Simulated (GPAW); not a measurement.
# Settings that the conductance of a Fe chain with a Cl atom on top of one atom needs, part 6 of 6

Wanted: a convergence study of zero-bias transport through a Fe chain with a Cl atom on top of one atom, with run times.

GPAW 26.7.0; GPAW LCAO, PAW setups; Landauer transmission from Green's functions with principal layers (ASE), zero bias.

So far, conductance (G₀): step 2 (the reference run) 1.96; step 13 (grid spacing 0.3 Å) 1.96; step 14 (grid spacing 0.26 Å) 1.96; step 19 (8 atoms, SCF mesh 1×1×5) 1.96; step 20 (10 atoms, SCF mesh 1×1×4) 1.95.

**21. Varying the lead periods between scatterer and principal layer, 16 atoms: buffer = 4**

System of this step: Fe chain with a Cl atom on top of one atom. The cell holds 16 atoms: 15 Fe and 1 Cl. Cell: a = 9.000 Å, b = 9.000 Å, c = 33.900 Å, α = 90.0°, β = 90.0°, γ = 90.0°. Regions: left lead, 7 atoms (7 Fe); channel, 2 atoms (1 Fe and 1 Cl); right lead, 7 atoms (7 Fe). Vacuum lies along a and b. The structure is stacked along c, and the current runs across the ab planes.

File run.py:

```python
import json
import numpy as np
from ase import Atoms
from ase.transport.calculators import TransportCalculator
from gpaw import GPAW, FermiDirac
from gpaw.lcao.tools import get_lcao_hamiltonian
from scipy.linalg import eigh

# The junction with lead layers at both ends, along the third cell vector
device = Atoms(
    ['Fe', 'Fe', 'Fe', 'Fe', 'Fe', 'Fe', 'Fe', 'Fe', 'Cl', 'Fe', 'Fe', 'Fe', 'Fe', 'Fe', 'Fe', 'Fe'],
    positions=[
        [4.50000, 4.50000, 1.13000],
        [4.50000, 4.50000, 3.39000],
        [4.50000, 4.50000, 5.65000],
        [4.50000, 4.50000, 7.91000],
        [4.50000, 4.50000, 10.17000],
        [4.50000, 4.50000, 12.43000],
        [4.50000, 4.50000, 14.69000],
        [4.50000, 4.50000, 16.95000],
        [6.38030, 4.50000, 16.95000],
        [4.50000, 4.50000, 19.21000],
        [4.50000, 4.50000, 21.47000],
        [4.50000, 4.50000, 23.73000],
        [4.50000, 4.50000, 25.99000],
        [4.50000, 4.50000, 28.25000],
        [4.50000, 4.50000, 30.51000],
        [4.50000, 4.50000, 32.77000]],
    cell=[[9.0, 0.0, 0.0], [0.0, 9.0, 0.0], [0.0, 0.0, 33.9]],
    pbc=True,
    magmoms=[3.0, 3.0, 3.0, 3.0, 3.0, 3.0, 3.0, 3.0, 0.0, 3.0, 3.0, 3.0, 3.0, 3.0, 3.0, 3.0])

# One principal layer of the lead: the first 3 atoms of the device
lead = Atoms(
    ['Fe', 'Fe', 'Fe'],
    positions=[
        [4.50000, 4.50000, 1.13000],
        [4.50000, 4.50000, 3.39000],
        [4.50000, 4.50000, 5.65000]],
    cell=[[9.0, 0.0, 0.0], [0.0, 9.0, 0.0], [0.0, 0.0, 6.78]],
    pbc=True,
    magmoms=[3.0, 3.0, 3.0])

settings = dict(mode='lcao', basis='szp(dzp)', xc='LDA', h=0.18,
                occupations=FermiDirac(0.1), maxiter=250,
                mixer=dict(beta=0.05, nmaxold=8, weight=100.0),
                convergence=dict(density=0.0001))
energies = np.arange(-2, 2 + 1e-9, 0.05)
eta = 0.0001
n1, n2 = 1, 1
# k and -k transmit alike, so half of the mesh across the current serves
mesh = [(i, j) for i in range(n1) for j in range(n2) if (i, j) <= (-i % n1, -j % n2)]
weights = np.array([1 if (i, j) == (-i % n1, -j % n2) else 2 for i, j in mesh]) / (n1 * n2)

# [... helper functions left out ...]
fermi_lead = ground_state(lead, (1, 1, 17), 'lead.txt')
fermi_device = ground_state(device, (1, 1, 3), 'device.txt')
# [... loop over the mesh left out, but for ...]
        # Shift the lead onto the potential of the device's first layer
        shift = ((H[:, 0, 0] - H0[:, 0, 0]) / S0[0, 0]).real.mean()
# [...]
kT = 8.617333e-5 * 200
bias = [0.1, 0.2, 0.5, 1.0, 1.5, 2.0]
# [... integrals and printing left out ...]
```

Launch:

```bash
> OMP_NUM_THREADS=1 OPENBLAS_NUM_THREADS=2 python run.py
```

What it wrote:

```text
basis functions: device 144, principal layer 27
Fermi level: lead -0.5379 eV, device -0.5303 eV; lead shifted by 0.0023 eV
largest coupling past the next layer 3.94e-05 eV, largest misfit of the first layer 0.008 eV
  E-E_F (eV)   T up        T down      channels up  channels down
    -2.000    2.0833e+00  9.9671e-01    4.0000    1.0000
    -1.950    2.9071e+00  9.9691e-01    4.0000    1.0000
    -1.900    2.9363e+00  9.9713e-01    4.0000    1.0000
[...]
1.950    9.9461e-01  2.5407e+00    1.0000    3.0000
     2.000    9.9462e-01  2.3813e+00    1.0000    3.0000
conductance at 200 K: 1.9533 G0 a cell; thermopower 0.5452 uV/K
current from the zero-bias T(E) at 0.1 V: 15.115 uA
current from the zero-bias T(E) at 0.2 V: 30.175 uA
current from the zero-bias T(E) at 0.5 V: 76.34 uA
current from the zero-bias T(E) at 1.0 V: 159.47 uA
current from the zero-bias T(E) at 1.5 V: 237.3 uA
current from the zero-bias T(E) at 2.0 V: 306.53 uA
```

Run time: 3.4 min. Hardware: 2 threads of Intel Xeon Platinum 8559C (Emerald Rapids), shared host; peak memory 1.9 GiB.

Each spin. The transmission, zone mean by energy, zero at the Fermi level:

```
energy (eV)  T, spin up  T, spin down
     -2.000        2.08         0.997
     -1.900        2.94         0.997
     -1.800        2.90         0.998
     -1.600        2.76         0.999
     -1.400        2.55         0.999
     -1.200        2.32         0.996
     -1.000        2.19          1.16
     -0.800       0.829          2.31
     -0.600       0.857          2.57
     -0.400       0.852          2.78
     -0.200       0.819          3.02
      0.000       0.699          3.22
      0.200       0.110          3.99
      0.400       0.813          4.32
      0.500       0.951          4.41
      0.600       0.986          3.91
      0.800       0.999          2.97
      1.000       0.999          2.96
      1.200       0.997          2.95
      1.400       0.996          2.94
      1.600       0.995          2.91
      1.800       0.995          2.79
      2.000       0.995          2.38
```

The conductance, 1.95 G₀, lies 0.4 % below that of the base run. Couplings past the next layer reach 3.9e-5 eV, small enough to drop; the matrix elements of the cell's first layer differ from the bulk lead's by up to 0.0080 eV. That layer keeps its own values in the calculation, and only beyond it is the lead taken as perfect.

**22. Lead periods between scatterer and principal layer, 20 atoms: buffer = 6**

System of this step: Fe chain with a Cl atom on top of one atom. The cell holds 20 atoms: 19 Fe and 1 Cl. Its edges and angles: a = 9.000 Å, b = 9.000 Å, c = 42.940 Å, α = 90.0°, β = 90.0°, γ = 90.0°. Regions: left lead, 9 atoms (9 Fe); channel, 2 atoms (1 Fe and 1 Cl); right lead, 9 atoms (9 Fe). Vacuum lies along a and b. The structure is stacked along c, and the current runs across the ab planes.

Edit run.py of step 21 so:

```diff
@@ -10,3 +10,3 @@
 device = Atoms(
-    ['Fe', 'Fe', 'Fe', 'Fe', 'Fe', 'Fe', 'Fe', 'Fe', 'Cl', 'Fe', 'Fe', 'Fe', 'Fe', 'Fe', 'Fe', 'Fe'],
+    ['Fe', 'Fe', 'Fe', 'Fe', 'Fe', 'Fe', 'Fe', 'Fe', 'Fe', 'Fe', 'Cl', 'Fe', 'Fe', 'Fe', 'Fe', 'Fe', 'Fe', 'Fe', 'Fe', 'Fe'],
     positions=[
@@ -20,5 +20,5 @@
         [4.50000, 4.50000, 16.95000],
-        [6.38030, 4.50000, 16.95000],
         [4.50000, 4.50000, 19.21000],
         [4.50000, 4.50000, 21.47000],
+        [6.38030, 4.50000, 21.47000],
         [4.50000, 4.50000, 23.73000],
@@ -27,6 +27,10 @@
         [4.50000, 4.50000, 30.51000],
-        [4.50000, 4.50000, 32.77000]],
-    cell=[[9.0, 0.0, 0.0], [0.0, 9.0, 0.0], [0.0, 0.0, 33.9]],
+        [4.50000, 4.50000, 32.77000],
+        [4.50000, 4.50000, 35.03000],
+        [4.50000, 4.50000, 37.29000],
+        [4.50000, 4.50000, 39.55000],
+        [4.50000, 4.50000, 41.81000]],
+    cell=[[9.0, 0.0, 0.0], [0.0, 9.0, 0.0], [0.0, 0.0, 42.94]],
     pbc=True,
-    magmoms=[3.0, 3.0, 3.0, 3.0, 3.0, 3.0, 3.0, 3.0, 0.0, 3.0, 3.0, 3.0, 3.0, 3.0, 3.0, 3.0])
+    magmoms=[3.0, 3.0, 3.0, 3.0, 3.0, 3.0, 3.0, 3.0, 3.0, 3.0, 0.0, 3.0, 3.0, 3.0, 3.0, 3.0, 3.0, 3.0, 3.0, 3.0])
 
@@ -56,3 +60,3 @@
 fermi_lead = ground_state(lead, (1, 1, 17), 'lead.txt')
-fermi_device = ground_state(device, (1, 1, 3), 'device.txt')
+fermi_device = ground_state(device, (1, 1, 2), 'device.txt')
 # [... loop over the mesh left out, but for ...]
```

What it wrote:

```text
basis functions: device 180, principal layer 27
Fermi level: lead -0.5379 eV, device -0.5364 eV; lead shifted by 0.0016 eV
largest coupling past the next layer 3.94e-05 eV, largest misfit of the first layer 0.006 eV
  E-E_F (eV)   T up        T down      channels up  channels down
    -2.000    1.9385e+00  9.9633e-01    4.0000    1.0000
    -1.950    2.8809e+00  9.9655e-01    4.0000    1.0000
    -1.900    2.9342e+00  9.9678e-01    4.0000    1.0000
[...]
1.950    9.9467e-01  2.4318e+00    1.0000    3.0000
     2.000    9.9466e-01  2.2598e+00    1.0000    3.0000
conductance at 200 K: 1.955 G0 a cell; thermopower 0.4983 uV/K
current from the zero-bias T(E) at 0.1 V: 15.129 uA
current from the zero-bias T(E) at 0.2 V: 30.212 uA
current from the zero-bias T(E) at 0.5 V: 76.583 uA
current from the zero-bias T(E) at 1.0 V: 159.76 uA
current from the zero-bias T(E) at 1.5 V: 237.2 uA
current from the zero-bias T(E) at 2.0 V: 306.1 uA
```

Elapsed: 5.4 min, on 2 threads; peak memory 2.4 GiB.

Each spin. Table of transmission, zone mean by energy, zero at the Fermi level:

```
energy (eV)  T, spin up  T, spin down
      -2.00        1.94         0.996
      -1.90        2.93         0.997
      -1.85        2.92         0.997
      -1.70        2.84         0.998
      -1.60        2.75         0.998
      -1.45        2.61         0.999
      -1.30        2.35         0.998
      -1.15        2.33         0.996
      -1.05        2.31          1.16
      -0.90       0.728          2.07
      -0.75       0.842          2.38
      -0.60       0.858          2.56
      -0.50       0.859          2.67
      -0.35       0.849          2.84
      -0.20       0.820          3.02
      -0.05       0.750          3.17
       0.00       0.704          3.21
       0.05       0.636          3.25
       0.20       0.134          4.01
       0.35       0.591          4.33
       0.50       0.948          4.38
       0.60       0.985          3.86
       0.75       0.998          2.98
       0.90       0.999          2.95
       1.05       0.998          2.95
       1.15       0.998          2.96
       1.30       0.996          2.94
       1.45       0.996          2.93
       1.60       0.995          2.89
       1.70       0.995          2.84
       1.85       0.995          2.67
       2.00       0.995          2.26
```

The conductance, 1.96 G₀, lies 0.3 % below that of the base run. Couplings past the next layer reach 3.9e-5 eV, small enough to drop; the matrix elements of the cell's first layer differ from the bulk lead's by up to 0.0058 eV. That layer keeps its own values in the calculation, and only beyond it is the lead taken as perfect.

**23. Convergence in the lead periods between scatterer and principal layer**

The runs and the base run on one axis.

This step: convergence of the conductance (GPAW 26.7.0).

The conductance by lead periods between scatterer and principal layer:

```
lead periods between scatterer and principal layer  conductance (G₀)
                                              0.00              1.96
                                              1.00              1.95
                                              2.00              1.96
                                              4.00              1.95
                                              6.00              1.96
```

**24. Summary of results**

```json
{
 "conductance at the base settings": "1.96 G₀",
 "range over the width of the vacuum box (5 to 13 Å)": "1.59 to 1.96 G₀",
 "range over the periods in a principal layer (1 to 4)": "1.85 to 1.96 G₀",
 "range over the grid spacing (0.14 to 0.3 Å)": "1.96 to 1.96 G₀",
 "range over the lead periods between scatterer and principal layer (0 to 6)": "1.95 to 1.96 G₀"
}
```

What this shows: At the base settings the conductance, averaged at 200 K, is 1.96 G₀. In the width of the vacuum box, 7.5 Å already gives the conductance within 3 % of the finest value tried; currents at finite bias may need more. In the periods in a principal layer, 2 already gives the conductance within 3 % of the finest value tried; currents at finite bias may need more. In the grid spacing, no value tried moves the conductance by 3 %. In the lead periods between scatterer and principal layer, no value tried moves the conductance by 3 %. Over the ranges tried, the width of the vacuum box moves it most, counted as a ratio. The geometry was built from estimated bond lengths and not relaxed, so the numbers describe this model structure. The moments started parallel, and no other order was tried; chains of Cr or Mn atoms, among others, may prefer antiparallel neighbours. An evenly spaced straight chain is an idealisation: free chains tend to dimerise, zigzag or, where a band edge lies near the Fermi level, turn magnetic. The currents use the zero-bias T(E) throughout, which holds only while the bias is small against the distance to the nearest feature. One magnetic start was tried; another order may lie lower. The thermopower isn't quoted: it samples T(E) farther from the Fermi level than the conductance does, and the energy grid wasn't tested for it.

[Logs are printed without paths, hosts, clocks, repeated set-up lines and the standing remarks that a program may print on its own settings, such as how far it seeks lower states.]

[Hosts, paths, dates, database ids (printed as entryN), source tags and the programs' standing remarks are cut or masked in the printed files.]
